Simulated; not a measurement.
# From LDA to G0W0: PtSSe/PtSSe (1T multilayer), part 2 of 2

Aim: the quasiparticle gap of PtSSe/PtSSe (1T multilayer), starting from LDA.

LDA, then G0W0 on it, plane waves, PAW. Known limits of the many-body steps: finite bands, screening cutoff and k mesh; no spin-orbit coupling in G0W0; no spin polarisation; screening cutoff under 40 eV in some runs.

So far. Step 2 (The LDA band structure): Over mesh and path the gap is 0.241 eV, from k = (0.067, 0.067, 0.000) to k = (0.333, 0.333, 0.000). The least direct gap found is 0.845 eV, at k = (0.100, 0.100, 0.000). The program's warnings for this run: xc potential rough in thin density. Step 3 (The quasiparticle correction): Over 6 of 7 irreducible mesh points the G0W0 gap is 1.042 eV, from k = Γ to k = (0.333, 0.333, 0.000). The LDA gap of this run on the mesh is 0.499 eV.

In doubt: masses and optical values from hybrid runs of this build are listed as unsure (in some of the runs), which bears on the screening that GW takes from such a start.

### 4. Spin-orbit coupling

This run has two-component orbitals with spin-orbit coupling.

This step: DFT, LDA with spin-orbit coupling, plane waves, PAW; PAW set soft_1.

The input, input.yaml:

```yaml
crystal:
  lattice:
    - [3.6212747988, 0.0, 0.0]
    - [-1.8106373994, 3.1361159698, 0.0]
    - [0.0, 0.0, 37.5]
  atoms:
    - { symbol: Pt, position: [0.0, 0.0, 0.4401259127] }
    - { symbol: S, position: [0.3333333333, 0.6666666667, 0.4712004562] }
    - { symbol: Se, position: [0.6666666667, 0.3333333333, 0.4048897568] }
    - { symbol: Pt, position: [0.0, 0.0, 0.5635511415] }
    - { symbol: S, position: [0.3333333333, 0.6666666667, 0.5951102432] }
    - { symbol: Se, position: [0.6666666667, 0.3333333333, 0.5292651215] }
  periodic: [true, true, false]
kpoints:
  mp_grid: { grid: [6, 6, 1] }
  band_path:
    path:
      - [0.0, 0.0, 0.0]
      - [0.5, 0.0, 0.0]
      - [0.3333333333, 0.3333333333, 0.0]
      - [0.0666666667, 0.0666666667, 0.0]
      - [0.1, 0.1, 0.0]
    npoints: 1
hamiltonian:
  xc: lda
  pseudopotentials: { kind: paw_fr, paw: { folder: soft_1 }, xc_functional: pbe }
scf:
  occupations: { method: fermi_dirac, width: 0.02 }
  n_extra_bands: 12
magnetization:
  noncollinear: true
  spin_orbit: true
output:
  eigenvalues: true
```

Run with:

```console
> dft run input.yaml --threads 4 --pin off --max-ram 17510MiB --backend cpu --events-out ev --progress --plain --runs-dir out
```

Numbers of over 12 decimals in the logs are rounded to 6 here.

The log of the run:

```text
[...]
non-collinear run that drives no moment, with spin-orbit: no starting moment large enough to seed its density (crystal.atoms[].spin), no starting occupations that ask for one, no magnetisation constraint and no magnetic field, so the semilocal B_xc is pinned to zero
Crystal: 6 atoms, lattice volume = 425.878 Å³
Basis set: ecut = 420 eV, 8225 PW (Γ)
Bands: 92, of which v1, the nominal top of the filled ones, is band 80 counted from 1 (79 counted from 0)
Symmetry: 6 space group operations + 6 with time reversal
[...]
k-points: 7 of 36 (time reversal used)
Projection manifold: j_resolved (fully-relativistic pseudo-atomic orbitals)
[...]
SCF iter   1: F=—  HF=-37069.809294 eV  |F-HF|=—  |Δ(HF+E_count)|=         —  Δρ=4.81e-2  dr2=1.21e1  dr2_m=0.00e0 (ungated)  ethr=3.10e-3  |M|=0.00e0 ∫|m|=0.00e0 μB  |m|>n=0.0e0 m-floor=0.0e0 τ_xc=0.0e0  β_m=0.30  ⟨swp⟩=16.9  Hψ=4822  notcnv=0
[...]
spin=Noncollinear: Resta preconditioning applied to the charge; magnetization (m_x, m_y, m_z) channels mix plain (no charge-response kernel on spin).
SCF iter   2: F=—  HF=-37067.520966 eV  |F-HF|=—  |Δ(HF+E_count)|=    2.29e0  Δρ=1.68e-2  dr2=6.29e-1  dr2_m=0.00e0 (ungated)  ethr=3.10e-3  |M|=0.00e0 ∫|m|=0.00e0 μB  |m|>n=0.0e0 m-floor=0.0e0 τ_xc=0.0e0  β_m=0.31  ⟨swp⟩=4.0  Hψ=1506  notcnv=0  defer=28
[...]
SCF iter  15: F=-37067.368986 eV  HF=-37067.368986 eV  |F-HF|=8.15e-9  |Δ(HF+E_count)|=   9.79e-9  Δρ=9.84e-7  dr2=1.22e-8  dr2_m=0.00e0 (ungated)  ethr=1.25e-10  |M|=0.00e0 ∫|m|=0.00e0 μB  |m|>n=0.0e0 m-floor=0.0e0 τ_xc=0.0e0  ⟨swp⟩=2.7  Hψ=1161  notcnv=0
SCF 1 converged in 15 iterations: F = -37067.368986 eV  dr2 = 1.22e-8
[...]
SCF converged after 15 iterations
Magnetization: |M| = 0.0000 μB,  M = (+0.0000, +0.0000, +0.0000) μB
Absolute magnetization: 0.0000 μB (∫|m|)
  site 0: m = (+0.0000, +0.0000, +0.0000) μB, |m| = 0.0000 μB  (R = 0.99 Å)
  site 1: m = (+0.0000, +0.0000, +0.0000) μB, |m| = 0.0000 μB  (R = 0.99 Å)
  site 2: m = (+0.0000, +0.0000, +0.0000) μB, |m| = 0.0000 μB  (R = 1.02 Å)
  site 3: m = (+0.0000, +0.0000, +0.0000) μB, |m| = 0.0000 μB  (R = 0.99 Å)
  site 4: m = (+0.0000, +0.0000, +0.0000) μB, |m| = 0.0000 μB  (R = 0.99 Å)
  site 5: m = (+0.0000, +0.0000, +0.0000) μB, |m| = 0.0000 μB  (R = 1.01 Å)
Free energy (F): -37067.368986 eV
[...]
Internal energy: -37067.368986 eV  (E = F + TS)
E sigma→0 (E₀):  -37067.368986 eV
Entropy (-TS):   -0.000000 eV (-0.000 meV/atom)
Fermi energy:    -5.260422 eV
[...]
--- Band table (eV; the first three rows and the last of 7) ---
  k-point 0: bands = [... 76 lower, -6.1473, -6.1473, -5.5030, -5.5030, -3.6148, -3.6148, -3.4672, -3.4672, ... 8 higher]
  k-point 1: bands = [... 76 lower, -6.1460, -6.0667, -5.5978, -5.5918, -4.3749, -4.3001, -3.9690, -3.9557, ... 8 higher]
  k-point 2: bands = [... 76 lower, -6.9723, -6.8680, -6.1750, -6.0812, -4.7061, -4.6701, -4.0174, -4.0128, ... 8 higher]
  k-point 6: bands = [... 76 lower, -7.1951, -7.0498, -6.8407, -6.6454, -5.0180, -4.9593, -4.5312, -4.3564, ... 8 higher]
  ° read free of the cell's end (the report's vacuum.weakly_bound_levels)
```

The job ended after 51 s (4 threads of Arm Neoverse V2, shared host; peak memory 2.7 GiB; 3.3 min of CPU time).

This step gave:

| Item | Value |
| --- | --- |
| gap | 0.2177 eV |
| valence top at | k = (0.067, 0.067, 0.000) |
| conduction bottom at | K |
| least direct gap | 0.7752 eV |
| cell height | 37.5 Å |
| thickness between outer atoms | 7.133 Å |
| ionisation potential (top face) | 5.742 eV |
| electron affinity (top face) | 5.524 eV |

Over mesh and listed points the gap is 0.218 eV, from k = (0.067, 0.067, 0.000) to k = (0.333, 0.333, 0.000). The least direct gap found is 0.775 eV, at k = (0.100, 0.100, 0.000). LDA+SOC against LDA: 0.218 − 0.241 = −0.023 eV, with the same mesh, set of files (read in its fully relativistic form for the spin-orbit run) and cutoff, and both edges at the same k points. The spin-orbit run sees mesh and listed points alone, so its gap is an upper bound: the coupling can move an edge off these points, the more so as this crystal has no centre of inversion, and the change over the zone, its sign included where it is small, is not known.

### 5. Side by side

Each gap is the least one over the points named; times are wall times on shared hosts, not benchmarks. A G0W0 time includes the run's own self-consistent start. Runs with listed points see these and the mesh alone, so an edge that moves elsewhere is missed. Rows marked * are further runs, not shown as steps, whose inputs differ from the G0W0 step on the same start in the columns given; solver thresholds can differ too.

| level | mesh | files, cutoff | bands summed, screening | points | gap (eV) | valence top | conduction bottom | least direct gap (eV) | time |
| --- | --- | --- | --- | --- | --- | --- | --- | --- | --- |
| LDA | 6×6×1 | soft_1 PAW, 420 eV | - | mesh and path | 0.241 | (0.067, 0.067, 0.000) | (0.333, 0.333, 0.000) | 0.845 | 12 s |
| LDA+SOC | 6×6×1 | soft_1 PAW, 420 eV | - | mesh and listed points | 0.218 | (0.067, 0.067, 0.000) | (0.333, 0.333, 0.000) | 0.775 | 51 s |
| G0W0@LDA* | 6×6×1 | soft_1 PAW, 420 eV | 248, 36 eV | 6 of 7 irreducible mesh points | 0.987 | Γ | (0.333, 0.333, 0.000) | 1.738 | 2 min |
| G0W0@LDA | 6×6×1 | soft_1 PAW, 420 eV | 546, 65 eV | 6 of 7 irreducible mesh points | 1.042 | Γ | (0.333, 0.333, 0.000) | 1.768 | 11 min |

### 6. What came out

| Property | Result |
| --- | --- |
| LDA gap over mesh and path | 0.241 eV, from k = (0.067, 0.067, 0.000) to k = (0.333, 0.333, 0.000) |
| G0W0@LDA gap over 6 of 7 irreducible mesh points | 1.042 eV, from k = Γ to k = (0.333, 0.333, 0.000) |
| LDA+SOC gap over mesh and listed points | 0.218 eV |
| GW settings | 6×6×1 mesh, 506 empty bands, screening to 65 eV, PAW set soft_1 files |
| known limits | finite bands, screening cutoff and k mesh; no spin-orbit coupling in G0W0; no spin polarisation; screening cutoff under 40 eV in some runs |

Over 6 of 7 irreducible mesh points the G0W0 gap is 1.042 eV, from k = Γ to k = (0.333, 0.333, 0.000). The LDA gap of this run on the mesh is 0.499 eV. The two states that bound the G0W0 gap lie that far apart at the start, so the correction of the gap is 1.042 − 0.499 = +0.543 eV. The valence state moves by −5.354 − (−5.516) = +0.162 eV and the conduction state by −4.312 − (−5.017) = +0.705 eV, on the run's own scale; with 248 bands the edge states move by +0.449 and +0.936 eV, so the split between the edges depends on the bands and cutoff. Over mesh and path, LDA puts the valence top at k = (0.067, 0.067, 0.000), where no G0W0 correction was computed. The G0W0 gap over the whole zone is therefore not known from this run; at its settings it can only be equal to or under the 1.042 eV found, and no correction is carried over from another point. For the start itself the gap is 0.241 eV over mesh and path and 0.499 eV on the mesh of the G0W0 run, in runs that differ in occupations. From 248 bands and 36 eV to 546 bands and 65 eV the gap moves by 1.042 − 0.987 = +0.055 eV; bands and screening cutoff rise together, so their parts are not told apart. Two runs can't test a law of convergence, so the limit is not known. G0W0 on other starts in this series, not shown as steps and not all at these settings: 1.295 eV on HSE06 (6×6×1, soft_1 PAW, 275 bands, 39 eV). LDA+SOC against LDA: 0.218 − 0.241 = −0.023 eV, with the same mesh, set of files (read in its fully relativistic form for the spin-orbit run) and cutoff, and both edges at the same k points. The spin-orbit run sees mesh and listed points alone, so its gap is an upper bound: the coupling can move an edge off these points, the more so as this crystal has no centre of inversion, and the change over the zone, its sign included where it is small, is not known. What spin-orbit coupling does to the G0W0 levels was not computed, so no sum with the G0W0 gap is formed. For the G0W0 step: the program's warnings for this run: metallic iterate. For the further run with 248 bands on the 6×6×1 mesh, the program warns: metallic iterate. The G0W0 runs are scalar-relativistic. The runs have no spin polarisation, and the cell holds Pt; whether a magnetic state lies lower is not shown here. Where d states form a band edge, one-shot GW is known to depend on its start; the orbital character of the edges was not analysed here. No pair of G0W0 runs that differ in the mesh alone is shown (6×6×1 is a supercell whose nearest images lie 22 Å apart), so the error from the mesh is not known here. G0W0 is shown with one set of atomic data (soft_1 PAW), so the error from the files is not known here. A screening cutoff under 40 eV is crude: G0W0@LDA with 248 bands at 36 eV.

[Paths, hosts, dates, memory and timing lines, banners, echoed tables and standing remarks are left out of the program output.]

[Logs are printed without paths, hosts, clocks, repeated set-up lines and the standing remarks that a program may print on its own settings, such as how far it seeks lower states.]

[Runs of the session that timed out or met a known fault of the program may be left out.]

[Cells called generated may have been cut or substituted from an entry of the Crystallography Open Database or the Materials Project.]

[Hosts, paths, dates, database ids (printed as entryN), source tags and the programs' standing remarks are cut or masked in the printed files.]
